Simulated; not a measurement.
The vibrational modes at Γ computed for TlBi (model cell, started as rocksalt type), space group Fm-3m.

Method: DFT PBEsol, scalar-relativistic, plane waves, norm-conserving pseudopotentials. Run with cutoff 897.976 eV, 12×12×12 k-mesh, Methfessel-Paxton occupations, smearing width 0.15 eV. With no gap, or one that is small against the smearing, the frequencies hang on the k mesh and the smearing, most of all near Kohn anomalies. Spin-orbit coupling is left out, which can matter for the heavy elements here. The starting cell was built on a prototype and not taken from a measurement, so the phase need not exist.

Patterns of degenerate modes are one choice out of their space. Modes at Γ, with each element's share of the kinetic energy:

```
mode  frequency (cm⁻¹)  symmetry  Tl %  Bi %
   1               0.0  acoustic    49    51
   2               0.0  acoustic    49    51
   3               0.0  acoustic    49    51
   4              82.1       T1u    51    49
   5              82.1       T1u    51    49
   6              82.1       T1u    51    49
```

Displacements in mode 4 (82.1 cm⁻¹), the largest set to 1:
```
Tl1  0.00  0.08  1.00
Bi2  0.00 -0.08 -0.98
```

**Question.** What are the main numbers here, and why do they look so?

The highest mode in this list at Γ, 82.1 cm⁻¹, has its largest share on Tl (51 % of the kinetic energy). 2 atoms give 6 modes, of which three are translations at zero and 3 are optical. In the optical mode the centre of mass rests, so Tl takes the share M(Bi)/(M(Tl) + M(Bi)) = 51 % of the kinetic energy.

Measured cost: 30 s on 4 threads of Arm Neoverse V2, shared host (DFPT phonons, PBEsol, TlBi, 2 atoms, k-mesh 12×12×12, cutoff 898 eV).

[Logs are printed without paths, hosts, clocks, repeated set-up lines and the standing remarks that a program may print on its own settings, such as how far it seeks lower states.]

[Hosts, paths, dates, database ids (printed as entryN), source tags and the programs' standing remarks are cut or masked in the printed files.]
